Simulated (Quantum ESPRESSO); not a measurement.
# Carriers in Cu3TeBr (invented, antiperovskite type), part 6 of 7

Wanted: the gap, valleys, effective masses and constant-relaxation-time transport of Cu3TeBr (invented, antiperovskite type).

Quantum ESPRESSO 7.5; DFT PBE, scalar-relativistic, plane waves, SG15 norm-conserving pseudopotentials.

So far, gap on the ground-state mesh (eV): step 2 (a first look on a coarse mesh) 0.301; step 3 (relaxation) 1.33. The relaxed cell has a = 4.966 Å (conventional setting).

## Step 7: Search between mesh points

An extremum need not lie on a mesh point. Small steps around each candidate give slope and curvature, and a Newton step moves towards the true extremum.

File bands.in:

```
 &control
  verbosity = 'high'
    calculation='bands',
    prefix='x',
    outdir='./tmp',
    pseudo_dir='./pseudo',
 /
 &system
  nbnd = 51
    ibrav=0,
    nat=5,
    ntyp=3,
    ecutwfc=80.0,
    occupations='fixed',
 /
 &electrons
  diago_full_acc = .true.
  diago_thr_init = 1.0d-9
    conv_thr=1.0d-12,
    mixing_beta=0.7,
    electron_maxstep=100,
 /
ATOMIC_SPECIES
 Br     79.9040  Br.upf
 Te    127.6000  Te.upf
 Cu     63.5460  Cu.upf
CELL_PARAMETERS angstrom
     4.966254401    0.000000000    0.000000000
     0.000000000    4.966254401    0.000000000
     0.000000000    0.000000000    4.966254401
ATOMIC_POSITIONS crystal
 Br     0.000000000   0.000000000   0.000000000
 Te     0.500000000   0.500000000   0.500000000
 Cu     0.500000000   0.500000000   0.000000000
 Cu     0.500000000   0.000000000   0.500000000
 Cu     0.000000000   0.500000000   0.500000000
K_POINTS crystal
 19
   0.300000000  0.300000000  0.300000000 1
   0.350000000  0.300000000  0.300000000 1
   0.300000000  0.350000000  0.300000000 1
   0.300000000  0.300000000  0.350000000 1
   0.335355339  0.335355339  0.300000000 1
   0.335355339  0.264644661  0.300000000 1
   0.335355339  0.300000000  0.335355339 1
   0.335355339  0.300000000  0.264644661 1
   0.300000000  0.335355339  0.335355339 1
   0.300000000  0.335355339  0.264644661 1
   0.250000000  0.300000000  0.300000000 1
   0.300000000  0.250000000  0.300000000 1
   0.300000000  0.300000000  0.250000000 1
   0.264644661  0.264644661  0.300000000 1
   0.264644661  0.335355339  0.300000000 1
   0.264644661  0.300000000  0.264644661 1
   0.264644661  0.300000000  0.335355339 1
   0.300000000  0.264644661  0.264644661 1
   0.300000000  0.264644661  0.335355339 1
```

Launch:

```
> OMP_NUM_THREADS=1 mpirun -n 4 pw.x -nk 4 -in bands.in > bands.out
```

The program printed:

```text
[banner, memory and clock lines left out]
Program PWSCF v.7.5

     Atomic positions and unit cell read from directory:
     ./tmp/x.save/

     Message from routine setup:
     using ibrav=0 with symmetry is DISCOURAGED, use correct ibrav instead

     G-vector sticks info

     bravais-lattice index     =            0
     lattice parameter (alat)  =       9.3849  a.u.
     unit-cell volume          =     826.5773 (a.u.)^3
     number of atoms/cell      =            5
     number of atomic types    =            3
     number of electrons       =        80.00
     number of Kohn-Sham states=           51
     kinetic-energy cutoff     =      80.0000  Ry
     charge density cutoff     =     320.0000  Ry
     Exchange-correlation= PBE
                           (   1   4   3   4   0   0   0)

     celldm(1)=   9.384861  celldm(2)=   0.000000  celldm(3)=   0.000000
     celldm(4)=   0.000000  celldm(5)=   0.000000  celldm(6)=   0.000000

     crystal axes: (cart. coord. in units of alat)
               a(1) = (   1.000000   0.000000   0.000000 )
               a(2) = (   0.000000   1.000000   0.000000 )
               a(3) = (   0.000000   0.000000   1.000000 )

     reciprocal axes: (cart. coord. in units 2 pi/alat)
               b(1) = (  1.000000  0.000000  0.000000 )
               b(2) = (  0.000000  1.000000  0.000000 )
               b(3) = (  0.000000  0.000000  1.000000 )

     PseudoPot. # 1 for Br read from file:
     ./pseudo/Br.upf
     Pseudo is Norm-conserving, Zval =  7.0
     Using radial grid of  602 points,  6 beta functions with:
                l(1) =   0
                l(2) =   0
                l(3) =   1
                l(4) =   1
                l(5) =   2
                l(6) =   2

     PseudoPot. # 2 for Te read from file:
     ./pseudo/Te.upf
     Pseudo is Norm-conserving, Zval = 16.0
     Using radial grid of  602 points,  6 beta functions with:
                l(1) =   0
                l(2) =   0
                l(3) =   1
                l(4) =   1
                l(5) =   2
                l(6) =   2

     PseudoPot. # 3 for Cu read from file:
     ./pseudo/Cu.upf
     Pseudo is Norm-conserving, Zval = 19.0
     Using radial grid of  602 points,  6 beta functions with:
                l(1) =   0
                l(2) =   0
                l(3) =   1
                l(4) =   1
                l(5) =   2
                l(6) =   2

     atomic species   valence    mass     pseudopotential
     Br                7.00    79.90400     Br( 1.00)
     Te               16.00   127.60000     Te( 1.00)
     Cu               19.00    63.54600     Cu( 1.00)

     48 Sym. Ops., with inversion, found

   Cartesian axes

     site n.     atom                  positions (alat units)
         1        Br     tau(   1) = (   0.0000000   0.0000000   0.0000000  )
         2        Te     tau(   2) = (   0.5000000   0.5000000   0.5000000  )
         3        Cu     tau(   3) = (   0.5000000   0.5000000   0.0000000  )
         4        Cu     tau(   4) = (   0.5000000   0.0000000   0.5000000  )
         5        Cu     tau(   5) = (   0.0000000   0.5000000   0.5000000  )

   Crystallographic axes

     site n.     atom                  positions (cryst. coord.)
         1        Br     tau(   1) = (  0.0000000  0.0000000  0.0000000  )
         2        Te     tau(   2) = (  0.5000000  0.5000000  0.5000000  )
         3        Cu     tau(   3) = (  0.5000000  0.5000000  0.0000000  )
         4        Cu     tau(   4) = (  0.5000000  0.0000000  0.5000000  )
         5        Cu     tau(   5) = (  0.0000000  0.5000000  0.5000000  )

     number of k points=    19
                       cart. coord. in units 2pi/alat
        k(    1) = (   0.3000000   0.3000000   0.3000000), wk =   0.1052632
        k(    2) = (   0.3500000   0.3000000   0.3000000), wk =   0.1052632
        k(    3) = (   0.3000000   0.3500000   0.3000000), wk =   0.1052632
        k(    4) = (   0.3000000   0.3000000   0.3500000), wk =   0.1052632
        k(    5) = (   0.3353553   0.3353553   0.3000000), wk =   0.1052632
        k(    6) = (   0.3353553   0.2646447   0.3000000), wk =   0.1052632
        [...]

                       cryst. coord.
        k(    1) = (   0.3000000   0.3000000   0.3000000), wk =   0.1052632
        k(    2) = (   0.3500000   0.3000000   0.3000000), wk =   0.1052632
        k(    3) = (   0.3000000   0.3500000   0.3000000), wk =   0.1052632
        k(    4) = (   0.3000000   0.3000000   0.3500000), wk =   0.1052632
        k(    5) = (   0.3353553   0.3353553   0.3000000), wk =   0.1052632
        k(    6) = (   0.3353553   0.2646447   0.3000000), wk =   0.1052632
        [...]

     Dense  grid:    79885 G-vectors     FFT dimensions: (  54,  54,  54)

     Dynamical RAM for                 wfc:       7.77 MB

     Dynamical RAM for     wfc (w. buffer):       7.77 MB

     Dynamical RAM for           str. fact:       3.66 MB

     Dynamical RAM for           local pot:       0.00 MB

     Dynamical RAM for          nlocal pot:      13.72 MB

     Dynamical RAM for                qrad:       4.31 MB

     Dynamical RAM for          rho,v,vnew:       7.26 MB

     Dynamical RAM for           G-vectors:       5.18 MB

     Dynamical RAM for          h,s,v(r/c):       0.48 MB

     Dynamical RAM for          <psi|beta>:       0.07 MB

     Dynamical RAM for                 psi:      15.55 MB

     Dynamical RAM for                hpsi:      15.55 MB

     Dynamical RAM for      wfcinit/wfcrot:      15.61 MB

     The potential is recalculated from file :
     ./tmp/x.save/charge-density

     Starting wfcs are random

     Band Structure Calculation
     Davidson diagonalization with overlap

     Computing kpt #:     1  of     5 on this pool

     Computing kpt #:     2  of     5 on this pool

     Computing kpt #:     3  of     5 on this pool

     Computing kpt #:     4  of     5 on this pool

     Computing kpt #:     5  of     5 on this pool

     ethr =  1.00E-09,  avg # of iterations = 55.0

     End of band structure calculation

          k = 0.3000 0.3000 0.3000 (  9973 PWs)   bands (ev):

  -103.9297-103.9297-103.9297 -61.5154 -61.5145 -61.5145 -61.2610 -61.2610
   -61.2610 -61.2605 -61.2605 -61.2605 -29.6891 -29.6891 -29.6469 -29.6469
   -29.6469  -6.0462  -4.4408   2.5674   2.5674   2.6691   4.9180   5.0953
     5.0953   5.5060   5.5060   5.6536   5.7148   5.7148   5.7638   5.9103
     6.0330   6.0330   6.1234   6.1746   6.1746   6.8084   6.8084   7.1081
    10.6528  11.1799  11.1799  11.4978  11.4978  11.9119  15.7347  15.7347
    16.3761  17.0748  17.0748

          k = 0.3500 0.3000 0.3000 (  9970 PWs)   bands (ev):

  -103.9297-103.9297-103.9297 -61.5155 -61.5145 -61.5145 -61.2611 -61.2610
   -61.2610 -61.2605 -61.2605 -61.2604 -29.6891 -29.6887 -29.6469 -29.6469
   -29.6469  -6.0422  -4.4097   2.3965   2.5795   2.6256   4.9258   5.0677
     5.1071   5.5127   5.5275   5.6471   5.6987   5.7093   5.7500   5.9237
     6.0400   6.0473   6.1183   6.1516   6.1953   6.7507   6.8565   7.1115
    10.5624  11.1847  11.2593  11.4184  11.7310  12.3095  15.6798  15.9344
    16.3892  17.0360  17.3377

          k = 0.3000 0.3500 0.3000 (  9970 PWs)   bands (ev):

  -103.9297-103.9297-103.9297 -61.5155 -61.5145 -61.5145 -61.2611 -61.2610
   -61.2610 -61.2605 -61.2605 -61.2604 -29.6891 -29.6887 -29.6469 -29.6469
   -29.6469  -6.0422  -4.4097   2.3965   2.5795   2.6256   4.9258   5.0677
     5.1071   5.5127   5.5275   5.6471   5.6987   5.7093   5.7500   5.9237
     6.0400   6.0473   6.1183   6.1516   6.1953   6.7507   6.8565   7.1115
    10.5624  11.1847  11.2593  11.4184  11.7310  12.3095  15.6798  15.9344
    16.3892  17.0360  17.3377

          k = 0.3000 0.3000 0.3500 (  9970 PWs)   bands (ev):

  -103.9297-103.9297-103.9297 -61.5155 -61.5145 -61.5145 -61.2611 -61.2610
   -61.2610 -61.2605 -61.2605 -61.2604 -29.6891 -29.6887 -29.6469 -29.6469
   -29.6469  -6.0422  -4.4097   2.3965   2.5795   2.6256   4.9258   5.0677
     5.1071   5.5127   5.5275   5.6471   5.6987   5.7093   5.7500   5.9237
     6.0400   6.0473   6.1183   6.1516   6.1953   6.7507   6.8565   7.1115
    10.5624  11.1847  11.2593  11.4184  11.7310  12.3095  15.6798  15.9344
    16.3892  17.0360  17.3377

     [... levels at further points cut ...]
          k = 0.3000 0.2646 0.3354 (  9974 PWs)   bands (ev):

  -103.9297-103.9297-103.9297 -61.5154 -61.5145 -61.5145 -61.2610 -61.2610
   -61.2610 -61.2605 -61.2605 -61.2604 -29.6894 -29.6889 -29.6469 -29.6469
   -29.6469  -6.0462  -4.4426   2.4457   2.6023   2.7713   4.9111   5.0710
     5.1220   5.4969   5.5188   5.6507   5.7103   5.7197   5.7660   5.9175
     6.0292   6.0398   6.1199   6.1507   6.2067   6.7479   6.8766   7.1053
    10.6070  10.8618  11.2672  11.4259  11.6692  12.1330  15.4628  15.8220
    16.2029  17.0506  17.3056

     XML data file, pseudopotentials, collected wavefunctions
```

Run time: 55 s. Hardware: 4 MPI ranks of Arm Neoverse V2, shared host; peak memory 0.11 GiB.

## Step 8: Locating the extrema

File bands.in:

```
 &control
  verbosity = 'high'
    calculation='bands',
    prefix='x',
    outdir='./tmp',
    pseudo_dir='./pseudo',
 /
 &system
  nbnd = 51
    ibrav=0,
    nat=5,
    ntyp=3,
    ecutwfc=80.0,
    occupations='fixed',
 /
 &electrons
  diago_full_acc = .true.
  diago_thr_init = 1.0d-9
    conv_thr=1.0d-12,
    mixing_beta=0.7,
    electron_maxstep=100,
 /
ATOMIC_SPECIES
 Br     79.9040  Br.upf
 Te    127.6000  Te.upf
 Cu     63.5460  Cu.upf
CELL_PARAMETERS angstrom
     4.966254401    0.000000000    0.000000000
     0.000000000    4.966254401    0.000000000
     0.000000000    0.000000000    4.966254401
ATOMIC_POSITIONS crystal
 Br     0.000000000   0.000000000   0.000000000
 Te     0.500000000   0.500000000   0.500000000
 Cu     0.500000000   0.500000000   0.000000000
 Cu     0.500000000   0.000000000   0.500000000
 Cu     0.000000000   0.500000000   0.500000000
K_POINTS crystal
 19
   0.312137957  0.312137957  0.312137957 1
   0.328804624  0.312137957  0.312137957 1
   0.312137957  0.328804624  0.312137957 1
   0.312137957  0.312137957  0.328804624 1
   0.323923070  0.323923070  0.312137957 1
   0.323923070  0.300352844  0.312137957 1
   0.323923070  0.312137957  0.323923070 1
   0.323923070  0.312137957  0.300352844 1
   0.312137957  0.323923070  0.323923070 1
   0.312137957  0.323923070  0.300352844 1
   0.295471291  0.312137957  0.312137957 1
   0.312137957  0.295471291  0.312137957 1
   0.312137957  0.312137957  0.295471291 1
   0.300352844  0.300352844  0.312137957 1
   0.300352844  0.323923070  0.312137957 1
   0.300352844  0.312137957  0.300352844 1
   0.300352844  0.312137957  0.323923070 1
   0.312137957  0.300352844  0.300352844 1
   0.312137957  0.300352844  0.323923070 1
```

The program printed:

```text
[banner, memory and clock lines left out]
Program PWSCF v.7.5

     Atomic positions and unit cell read from directory:
     ./tmp/x.save/

     Message from routine setup:
     using ibrav=0 with symmetry is DISCOURAGED, use correct ibrav instead

     G-vector sticks info

     bravais-lattice index     =            0
     lattice parameter (alat)  =       9.3849  a.u.
     unit-cell volume          =     826.5773 (a.u.)^3
     number of atoms/cell      =            5
     number of atomic types    =            3
     number of electrons       =        80.00
[...]
16.5619  17.1064  17.1560

          k = 0.3121 0.3121 0.3288 (  9959 PWs)   bands (ev):

  -103.9297-103.9297-103.9297 -61.5155 -61.5145 -61.5145 -61.2611 -61.2610
[...]
16.5619  17.1064  17.1560

     [... levels at further points cut ...]
          k = 0.3121 0.3004 0.3239 (  9964 PWs)   bands (ev):

  -103.9297-103.9297-103.9297 -61.5155 -61.5145 -61.5145 -61.2610 -61.2610
[...]
6.0388   6.0418   6.1207   6.1638   6.1817   6.7822   6.8249   7.1136
    10.5912  11.2149  11.3074  11.4781  11.6108  12.0934  15.7514  15.8799
    16.4876  17.1047  17.1474

     XML data file, pseudopotentials, collected wavefunctions
```

Run time: 55 s. Hardware: 4 MPI ranks; peak memory 0.11 GiB; 3.7 min of CPU time.

[end of part 6 of 7]

[Launcher and loader lines and one remark on files are left out of these logs.]

[Logs are printed without paths, hosts, clocks, repeated set-up lines and the standing remarks that a program may print on its own settings, such as how far it seeks lower states.]

[Hosts, paths, dates, database ids (printed as entryN), source tags and the programs' standing remarks are cut or masked in the printed files.]
